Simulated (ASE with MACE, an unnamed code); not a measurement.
# Site preference of As in place of Si in Σ17 (410)[001] symmetric tilt boundary in Si with 25 % Ge, 8 of 16 solute atoms at the boundaries (64 atoms), part 2 of 3

At which site of Σ17 (410)[001] symmetric tilt boundary in Si with 25 % Ge, 8 of 16 solute atoms at the boundaries (64 atoms) does As in place of Si cost least, and what about the site decides it?

unnamed code; Kohn-Sham DFT, PBE, PAW (set soft_2), plane waves.

The cell: 48 Si and 16 Ge. The cell is under 6 Å thick along one periodic direction.

So far. Step 2 (Single point at the start): The r.m.s. force at the start is 0.15 eV/Å. Step 3 (Relaxation): The relaxation converged after 9 steps, 1.63 eV below its start, with a largest force component of 0.014 eV/Å.

## (5) As on a site of Si, site Si32

The site has 4 bonded neighbours (Si2Ge2) at 2.44 Å on average, by cutoffs that count no bonds between two metal atoms or like ions, in the lower grain. The change is made in the relaxed cell and the atoms are relaxed again, with spin allowed.

Contents of input.yaml:

```yaml
crystal:
  lattice:
    - [5.54146, 0.0, 0.0]
    - [-2.77073, 11.42402, 0.0]
    - [0.0, 0.0, 22.21503]
  atoms:
    [... atom lines 1 to 28 left out ...]
    - { symbol: Ge, position: [0.8425, 0.76568, 0.42146], spin: 0.6 }
    - { symbol: Si, position: [0.39295, 0.37283, 0.44285] }
    - { symbol: Si, position: [0.44164, 0.9874, 0.46139] }
    - { symbol: As, position: [0.14107, 0.67391, 0.47382], spin: 0.6 }
    - { symbol: Si, position: [0.15598, 0.92021, 0.96801] }
    - { symbol: Si, position: [0.85676, 0.59856, 0.95877] }
    - { symbol: Si, position: [0.89581, 0.21052, 0.93852] }
    [... atom lines 36 to 64 left out ...]
magnetization:
  spin_polarized: true
kpoints:
  mp_grid: { grid: [2, 1, 1] }
hamiltonian:
  xc: pbe
scf:
  occupations: { method: fermi_dirac, width: 0.025 }
  lower_state_search: "off"
output:
  forces: true
  eigenvalues: true
relax:
  f_tol: 0.05
  max_steps: 90
```

Started as:

```
> dft run input.yaml --threads 6 --pin off --max-ram 102400MiB --backend cuda --events-out ev --progress --plain --runs-dir out
```

Numbers of over 12 decimals in the logs are rounded to 6 here.

What it wrote:

```text
[...]
GPU FFT provider: cuFFT
GPU libraries: cuBLAS 13.8.2, cuFFT 12.4.0, cuSOLVER 12.3.4
Crystal: 64 atoms, lattice volume = 1406.339 Å³
Basis set: ecut = 420 eV, 27449 PW (Γ), exchange–correlation on 80×160×300 points (8 copies of the dense FFT grid, shifted against one another)
Bands: 279, of which v1, the nominal top of the filled ones, is band 214 counted from 1 (213 counted from 0)
Symmetry: 1 space group operations
[...]
k-points: 2
[...]
Starting moments: Σ|m| = 3 μB on 5 of 64 sites
[...]
GPU buffer pool allocated for 480000 grid points (all kernels)
[...]
SCF iter   1: F=—  HF=-103457.136669 eV  |F-HF|=—  |Δ(HF+E_count)|=         —  Δρ=2.34e-2 (↑2.31e-2 ↓2.34e-2)  dr2=2.51e1  dr2_m=1.92e0  M=0.072 μB ∫|m|=0.432 μB  β_m=0.30  ethr=3.10e-3  ⟨swp⟩=6.2  Hψ=4571  notcnv=0  defer=72
[...]
spin=Collinear: Resta preconditioning applied to the charge; magnetization (m = ρ↑ − ρ↓) channel mixes plain (no charge-response kernel on spin).
SCF iter   2: F=—  HF=-103455.072828 eV  |F-HF|=—  |Δ(HF+E_count)|=    2.06e0  Δρ=1.74e-2 (↑1.70e-2 ↓1.74e-2)  dr2=1.28e1  dr2_m=9.54e-1  M=0.131 μB ∫|m|=0.357 μB  β_m=0.30  ethr=3.10e-3  ⟨swp⟩=1.0  Hψ=1284  notcnv=0  defer=90
SCF iter   3: F=—  HF=-103452.844582 eV  |F-HF|=—  |Δ(HF+E_count)|=    2.23e0  Δρ=7.45e-3 (↑6.96e-3 ↓7.45e-3)  dr2=1.39e0  dr2_m=4.72e-1  M=0.182 μB ∫|m|=0.328 μB  β_m=0.30  ethr=2.99e-3  ⟨swp⟩=2.5  Hψ=1168  notcnv=0  defer=95
[...]
SCF iter   7: F=—  HF=-103452.850110 eV  |F-HF|=—  |Δ(HF+E_count)|=   2.77e-2  Δρ=1.53e-3 (↑1.50e-3 ↓1.53e-3)  dr2=3.06e-3  dr2_m=2.92e-2  M=0.053 μB ∫|m|=0.128 μB  β_m=0.30  ethr=4.74e-6  ⟨swp⟩=2.0  Hψ=1448  notcnv=0  defer=220
[...]
spin-set hold released at iteration 7 (site moments contracting): the magnetisation degrees of freedom join the quasi-Newton model from the next iteration; the mixer history was flushed
SCF iter   8: F=—  HF=-103452.853997 eV  |F-HF|=—  |Δ(HF+E_count)|=   3.89e-3  Δρ=1.08e-3 (↑1.07e-3 ↓1.08e-3)  dr2=1.43e-3  dr2_m=1.46e-2  M=0.041 μB ∫|m|=0.103 μB  β_m=0.65  ethr=7.16e-7  ⟨swp⟩=2.0  Hψ=1209  notcnv=0  defer=220
[...]
SCF iter  12: F=-103452.860097 eV  HF=-103452.860133 eV  |F-HF|=3.53e-5  |Δ(HF+E_count)|=   4.89e-5  Δρ=8.19e-6 (↑8.19e-6 ↓7.89e-6)  dr2=4.53e-5  dr2_m=1.99e-7  M=0.001 μB ∫|m|=0.003 μB  ethr=1.46e-8  ⟨swp⟩=11.5  Hψ=5882  notcnv=0
WARN: the starting moments were not kept: the SCF closed with an absolute magnetisation of 3.1e-3 μB, where they sum to 3 μB in size (5 sites). That is at most 0.1 of that sum. Measured as dr2_m measures the in/out step, that magnetisation stands 8.1e-8 eV from none, [...]
SCF 1 converged in 12 iterations: F = -103452.860097 eV  dr2 = 4.53e-5
[...]
relax step   1: F+E_penalty+E_count = -103452.86009723 eV  Δ(F+E_penalty+E_count) = +0.000e0 eV  max|allowed force component| = 6.135e-1 eV/Å  Δτ_max = 0.0000 Å  (12 SCF iters, dr2 threshold 6.25e-5 eV, accepted)
[...]
relax step   2: F+E_penalty+E_count = -103453.03764764 eV  Δ(F+E_penalty+E_count) = -1.776e-1 eV  max|allowed force component| = 1.207e-1 eV/Å  Δτ_max = 0.1101 Å  (7 SCF iters, dr2 threshold 2.35e-5 eV, accepted)
[...]
relax step   3: F+E_penalty+E_count = -103453.04734838 eV  Δ(F+E_penalty+E_count) = -9.701e-3 eV  max|allowed force component| = 2.555e-2 eV/Å  Δτ_max = 0.0222 Å  (8 SCF iters, accepted)
SCF converged after 8 iterations
Magnetization: -0.0000 μB (213.5000 up, 213.5000 down)
Absolute magnetization: 0.0000 μB (∫|ρ↑−ρ↓|, with the PAW one-centre terms)
[...]
Per-site moments (μB) at R_I (Å): [(-9.746703153045157e-8, 0.964810), (-2.077534742373498e-9, 0.968763), (-5.624063467937165e-8, 0.976216), (2.0486809431538285e-8, 0.961928), (1.559442741919353e-9, 0.968041), [...]
Free energy (F): -103453.047348 eV
[...]
Internal energy: -103453.039917 eV  (E = F + TS)
E sigma→0 (E₀):  -103453.043633 eV
Entropy (-TS):   -0.007432 eV (-0.116 meV/atom)
Fermi energy:    6.830245 eV
[...]
Σ components = -103453.047348   (vs F -103453.047348, Δ=0.00e0)
--- Forces (eV/Å), atoms counted from 1 ---
  atom   1  Si    -0.00145106     0.00748141    -0.00192235
  atom   2  Si     0.00043587     0.00022339    -0.00524796
  atom   3  Si    -0.00029577     0.00196602     0.01099141
  atom   4  Si    -0.00382985    -0.00146451     0.00630586
[...]
atom  64  Si    -0.00466709     0.00802825    -0.00987724
  max |Σ_I F_I| component: 1.02e-5 eV/Å
--- Band table (eV) ---
[...]
--- Relaxed structure (3 steps of the walk, 3 accepted, 0 SCFs on fresh bases) ---
  F+E_penalty+E_count = -103453.04734838 eV   max|allowed force component| = 2.555e-2 eV/Å
  atoms:
    - { symbol: Si, position: [0.201787, 0.367109, 0.985015] }
    - { symbol: Si, position: [0.680082, 0.141595, 0.028061] }
    - { symbol: Si, position: [0.765095, 0.776214, 0.986814] }
    - { symbol: Si, position: [0.408666, 0.271709, 0.053175] }
[...]
- { symbol: Si, position: [0.085900, 0.218143, 0.489461] }
```

Run time: 10 s. Hardware: 1 × NVIDIA H100 80GB HBM3 with 6 threads of AMD EPYC 7R13 (Zen 3), shared host; peak memory 1.4 GiB; 15 s of CPU time.

That memory is the host's; the program planned 14.2 GiB on the GPU.

The program notes that starting moments were not kept. Further notices: filled band counts differ across k points.

The relaxation converged after 3 steps, 0.187 eV below its start, with a largest force component of 0.026 eV/Å.

Local excerpt of 10 atoms (numbers count through the whole input) about the As atom, after relaxation; x, y, z are measured from there.

| atom | x | y | z | distance (Å) | bonds |
| --- | --- | --- | --- | --- | --- |
| As32 | 0.00 | 0.00 | 0.00 | 0.00 | 4 |
| Si60 | -1.31 | -0.50 | 1.98 | 2.43 | 4 |
| Si62 | 1.82 | 1.65 | 0.45 | 2.49 | 4 |
| Ge29 | -1.96 | 1.13 | -1.21 | 2.57 | 4 |
| Ge27 | 0.94 | -1.68 | -1.76 | 2.61 | 4 |
| Si26 | -0.54 | 2.82 | -2.15 | 3.58 | 4 |
| Ge63 | -2.29 | -2.58 | 1.29 | 3.68 | 4 |
| Si31 | 0.76 | 3.63 | -0.29 | 3.73 | 4 |
| Si24 | 2.34 | -0.07 | -2.94 | 3.76 | 4 |
| Ge29 | 3.58 | 1.13 | -1.21 | 3.94 | 4 |

The column of bonds counts only the pairs Si-Si within 2.88 Å, Si-Ge within 2.93 Å, Si-As within 2.88 Å, Ge-Ge within 2.98 Å, Ge-As within 3.02 Å; other neighbours, such as metal atoms beside each other in a compound, aren't counted, and periodic images can show an atom twice.

The largest move is 0.12 Å, by Ge27.

## (6) As on a site of Si, site Si15

The site has 4 bonded neighbours (Si2Ge2) at 2.41 Å on average, in the lower grain. 

Input and log are left out; they have the form of those shown for this kind of step.

Wall time 12 s (1 × NVIDIA H100 80GB HBM3 with 6 threads of AMD EPYC 7R13 (Zen 3), shared host); peak memory 1.4 GiB; 16 s of CPU time.

That memory is the host's; the program planned 14.2 GiB on the GPU.

The relaxation converged after 3 steps, 0.189 eV below its start, with a largest force component of 0.031 eV/Å.

Local excerpt of 10 atoms (numbers count through the whole input) about the As atom, after relaxation; x, y, z are measured from there.

| atom | x | y | z | distance (Å) | bonds |
| --- | --- | --- | --- | --- | --- |
| As15 | 0.00 | 0.00 | 0.00 | 0.00 | 4 |
| Si20 | -1.35 | 1.03 | 1.75 | 2.44 | 4 |
| Si10 | -1.44 | -1.08 | -1.69 | 2.47 | 4 |
| Ge18 | 1.46 | -1.82 | 1.00 | 2.53 | 4 |
| Ge12 | 1.54 | 1.80 | -0.94 | 2.55 | 4 |
| Si17 | -2.55 | 2.78 | 0.69 | 3.84 | 4 |
| Si7 | 2.77 | 0.61 | -2.60 | 3.85 | 4 |
| Si7 | -2.77 | 0.61 | -2.60 | 3.85 | 4 |
| Si23 | -2.71 | -0.67 | 2.66 | 3.85 | 4 |
| Si5 | -0.11 | -1.75 | -3.50 | 3.92 | 4 |

The column of bonds counts only the pairs Si-Si within 2.88 Å, Si-Ge within 2.98 Å, Si-As within 2.88 Å, Ge-Ge within 2.98 Å, Ge-As within 2.93 Å; other neighbours, such as metal atoms beside each other in a compound, aren't counted, and periodic images can show an atom twice.

The largest move is 0.12 Å, by Ge12.

## (7) As on a site of Si, site Si38

The site has 4 bonded neighbours (Si4) at 2.41 Å on average, in the upper grain. 

input.yaml, the sections that differ from step 5:

```yaml
crystal:
  lattice:
    - [5.54146, 0.0, 0.0]
    - [-2.77073, 11.42402, 0.0]
    - [0.0, 0.0, 22.21503]
  atoms:
    [... atom lines 1 to 34 left out ...]
    - { symbol: Si, position: [0.89581, 0.21052, 0.93852], spin: 0.6 }
    - { symbol: Ge, position: [0.45532, 0.82448, 0.91755] }
    - { symbol: Ge, position: [0.51654, 0.45411, 0.9116] }
    - { symbol: As, position: [0.06498, 0.05787, 0.89497], spin: 0.6 }
    - { symbol: Si, position: [0.12969, 0.6747, 0.87489] }
    - { symbol: Si, position: [0.67872, 0.29543, 0.86524] }
    - { symbol: Si, position: [0.74642, 0.92156, 0.84096], spin: 0.6 }
    [... atom lines 42 to 64 left out ...]
# magnetization, kpoints, hamiltonian, scf, output, relax: as in step 5
```

What it wrote:

```text
[...]
GPU FFT provider: cuFFT
GPU libraries: cuBLAS 13.8.2, cuFFT 12.4.0, cuSOLVER 12.3.4
Crystal: 64 atoms, lattice volume = 1406.339 Å³
Basis set: ecut = 420 eV, 27449 PW (Γ), exchange–correlation on 80×160×300 points (8 copies of the dense FFT grid, shifted against one another)
Bands: 279, of which v1, the nominal top of the filled ones, is band 214 counted from 1 (213 counted from 0)
Symmetry: 1 space group operations
[...]
k-points: 2
[...]
Starting moments: Σ|m| = 3 μB on 5 of 64 sites
[...]
GPU buffer pool allocated for 480000 grid points (all kernels)
[...]
SCF iter   1: F=—  HF=-103457.123193 eV  |F-HF|=—  |Δ(HF+E_count)|=         —  Δρ=2.09e-2 (↑2.09e-2 ↓2.09e-2)  dr2=2.45e1  dr2_m=5.70e-1  M=0.075 μB ∫|m|=0.665 μB  β_m=0.30  ethr=3.10e-3  ⟨swp⟩=6.0  Hψ=4575  notcnv=0  defer=68
[...]
SCF iter   3: F=—  HF=-103452.756729 eV  |F-HF|=—  |Δ(HF+E_count)|=    2.31e0  Δρ=4.73e-3 (↑4.30e-3 ↓4.73e-3)  dr2=1.12e0  dr2_m=1.42e-1  M=0.088 μB ∫|m|=0.443 μB  β_m=0.30  ethr=3.02e-3  ⟨swp⟩=3.0  Hψ=1239  notcnv=0  defer=96
[...]
SCF iter   7: F=—  HF=-103452.802898 eV  |F-HF|=—  |Δ(HF+E_count)|=   2.60e-2  Δρ=8.95e-4 (↑8.80e-4 ↓8.95e-4)  dr2=2.56e-3  dr2_m=9.80e-3  M=0.026 μB ∫|m|=0.189 μB  β_m=0.30  ethr=4.16e-6  ⟨swp⟩=2.0  Hψ=1457  notcnv=0  defer=217
[...]
SCF iter  12: F=-103452.814147 eV  HF=-103452.814148 eV  |F-HF|=6.28e-7  |Δ(HF+E_count)|=   1.78e-5  Δρ=5.31e-6 (↑5.31e-6 ↓4.83e-6)  dr2=4.47e-6  dr2_m=1.15e-7  M=0.000 μB ∫|m|=0.003 μB  ethr=1.46e-8  ⟨swp⟩=5.0  Hψ=3563  notcnv=0
[...]
SCF 1 converged in 12 iterations: F = -103452.814147 eV  dr2 = 4.47e-6
[...]
relax step   1: F+E_penalty+E_count = -103452.81414750 eV  Δ(F+E_penalty+E_count) = +0.000e0 eV  max|allowed force component| = 6.865e-1 eV/Å  Δτ_max = 0.0000 Å  (12 SCF iters, dr2 threshold 6.25e-5 eV, accepted)
[...]
relax step   2: F+E_penalty+E_count = -103452.96329306 eV  Δ(F+E_penalty+E_count) = -1.491e-1 eV  max|allowed force component| = 1.209e-1 eV/Å  Δτ_max = 0.1035 Å  (6 SCF iters, dr2 threshold 2.95e-5 eV, accepted)
[...]
relax step   3: F+E_penalty+E_count = -103452.97275345 eV  Δ(F+E_penalty+E_count) = -9.460e-3 eV  max|allowed force component| = 3.925e-2 eV/Å  Δτ_max = 0.0189 Å  (8 SCF iters, accepted)
SCF converged after 8 iterations
Magnetization: -0.0000 μB (213.5000 up, 213.5000 down)
Absolute magnetization: 0.0000 μB (∫|ρ↑−ρ↓|, with the PAW one-centre terms)
[...]
Per-site moments (μB) at R_I (Å): [(-1.5721391150672134e-8, 0.962792), (-1.2120648342557628e-7, 0.966466), (9.209967207199202e-8, 0.978091), (9.992792509574716e-8, 0.962646), (4.583777505616966e-7, 0.966466), [...]
Free energy (F): -103452.972753 eV
[...]
Internal energy: -103452.970805 eV  (E = F + TS)
E sigma→0 (E₀):  -103452.971779 eV
Entropy (-TS):   -0.001948 eV (-0.030 meV/atom)
Fermi energy:    6.820125 eV
[...]
Σ components = -103452.972753   (vs F -103452.972753, Δ=0.00e0)
--- Forces (eV/Å), atoms counted from 1 ---
  atom   1  Si    -0.01289362    -0.01090078    -0.00055070
  atom   2  Si    -0.00602608     0.00023524    -0.02315038
  atom   3  Si     0.01437052    -0.00301458    -0.00169361
  atom   4  Si     0.00099197    -0.01450608     0.01230850
[...]
atom  64  Si    -0.00043606     0.00233431     0.00275265
  max |Σ_I F_I| component: 8.34e-6 eV/Å
--- Band table (eV) ---
[...]
--- Relaxed structure (3 steps of the walk, 3 accepted, 0 SCFs on fresh bases) ---
  F+E_penalty+E_count = -103452.97275345 eV   max|allowed force component| = 3.925e-2 eV/Å
  atoms:
    - { symbol: Si, position: [0.205345, 0.369534, 0.986186] }
    - { symbol: Si, position: [0.681973, 0.142338, 0.029654] }
    - { symbol: Si, position: [0.761111, 0.774179, 0.988113] }
    - { symbol: Si, position: [0.409444, 0.272498, 0.053846] }
[...]
- { symbol: Si, position: [0.085305, 0.218871, 0.488861] }
```

The job ended after 10 s (1 × NVIDIA H100 80GB HBM3 with 6 threads; peak memory 1.4 GiB; 16 s of CPU time).

That memory is the host's; the program planned 14.2 GiB on the GPU.

The relaxation converged after 3 steps, 0.159 eV below its start, with a largest force component of 0.039 eV/Å.

A closer look about the As atom, after relaxation: 10 atoms, nearest first, numbered in the order of the input, with positions taken from that point.

| atom | x | y | z | distance (Å) | bonds |
| --- | --- | --- | --- | --- | --- |
| As38 | 0.00 | 0.00 | 0.00 | 0.00 | 4 |
| Si41 | -1.41 | -1.62 | -1.24 | 2.48 | 4 |
| Si43 | 1.42 | 1.05 | -1.75 | 2.49 | 4 |
| Si35 | -1.38 | 1.82 | 1.03 | 2.51 | 4 |
| Si33 | 0.91 | -1.64 | 1.68 | 2.52 | 4 |
| Ge36 | -2.71 | -2.69 | 0.52 | 3.86 | 4 |
| Si48 | -0.07 | 1.98 | -3.37 | 3.91 | 4 |
| Si44 | 0.09 | -3.27 | -2.14 | 3.91 | 4 |
| Si40 | 2.74 | 2.73 | -0.65 | 3.92 | 4 |
| Ge36 | 2.83 | -2.69 | 0.52 | 3.93 | 4 |

The column of bonds counts only the pairs Si-Si within 2.88 Å, Si-Ge within 2.98 Å, Si-As within 2.93 Å, Ge-Ge within 2.98 Å; other neighbours, such as metal atoms beside each other in a compound, aren't counted, and periodic images can show an atom twice.

The largest move is 0.09 Å, by Si33.

## (8) As on a site of Si, site Si1

The site has 4 bonded neighbours (Si3Ge) at 2.43 Å on average, in the lower grain. 

Input and log are left out; they have the form of those shown for this kind of step.

It took 13 s on 1 × NVIDIA H100 80GB HBM3 with 6 threads of AMD EPYC 7R13 (Zen 3), shared host; peak memory 1.4 GiB; 25 s of CPU time.

That memory is the host's; the program planned 14.2 GiB on the GPU.

The relaxation converged after 5 steps, 0.221 eV below its start, with a largest force component of 0.021 eV/Å.

## (9) As on a site of Si, site Si52

The site has 4 bonded neighbours (Si4) at 2.40 Å on average, in the upper grain. 

Input and log are left out; they have the form of those shown for this kind of step.

Run time: 8.2 s. Hardware: 1 × NVIDIA H100 80GB HBM3 with 6 threads of AMD EPYC 7R13 (Zen 3), shared host; peak memory 1.4 GiB; 14 s of CPU time.

That memory is the host's; the program planned 14.2 GiB on the GPU.

The relaxation converged after 3 steps, 0.159 eV below its start, with a largest force component of 0.031 eV/Å.

The surroundings of the As atom, after relaxation, nearest first, numbered as they follow in the input and with coordinates relative to it.

| atom | x | y | z | distance (Å) | bonds |
| --- | --- | --- | --- | --- | --- |
| As52 | 0.00 | 0.00 | 0.00 | 0.00 | 4 |
| Si55 | -1.37 | -1.81 | -0.78 | 2.40 | 4 |
| Si49 | -1.56 | 1.66 | 0.95 | 2.47 | 4 |
| Si47 | 1.37 | -1.08 | 1.75 | 2.47 | 4 |
| Si57 | 1.46 | 0.78 | -1.95 | 2.56 | 4 |
| Si60 | -2.62 | -1.01 | -2.59 | 3.82 | 4 |
| Si46 | -0.12 | 3.27 | 1.98 | 3.83 | 4 |
| Si58 | 0.00 | -3.47 | -1.64 | 3.84 | 4 |
| Si54 | 2.68 | 2.62 | -0.96 | 3.87 | 4 |
| Si44 | 2.68 | 0.62 | 2.77 | 3.90 | 4 |

The column of bonds counts only the pairs Si-Si within 2.83 Å, Si-Ge within 2.98 Å, Si-As within 2.98 Å, Ge-Ge within 2.98 Å; other neighbours, such as metal atoms beside each other in a compound, aren't counted, and periodic images can show an atom twice.

The largest move is 0.11 Å, by Si57.

## (10) As on a site of Si, site Si5

The site has 4 bonded neighbours (Si3Ge) at 2.38 Å on average, in the lower grain. 

Input and log are left out; they have the form of those shown for this kind of step.

Wall time 9.8 s (1 × NVIDIA H100 80GB HBM3 with 6 threads of AMD EPYC 7R13 (Zen 3), shared host); peak memory 1.4 GiB.

That memory is the host's; the program planned 14.2 GiB on the GPU.

The relaxation converged after 3 steps, 0.179 eV below its start, with a largest force component of 0.039 eV/Å.

[end of part 2 of 3]

[Logs are printed without paths, hosts, clocks, repeated set-up lines and the standing remarks that a program may print on its own settings, such as how far it seeks lower states.]

[Hosts, paths, dates, database ids (printed as entryN), source tags and the programs' standing remarks are cut or masked in the printed files.]
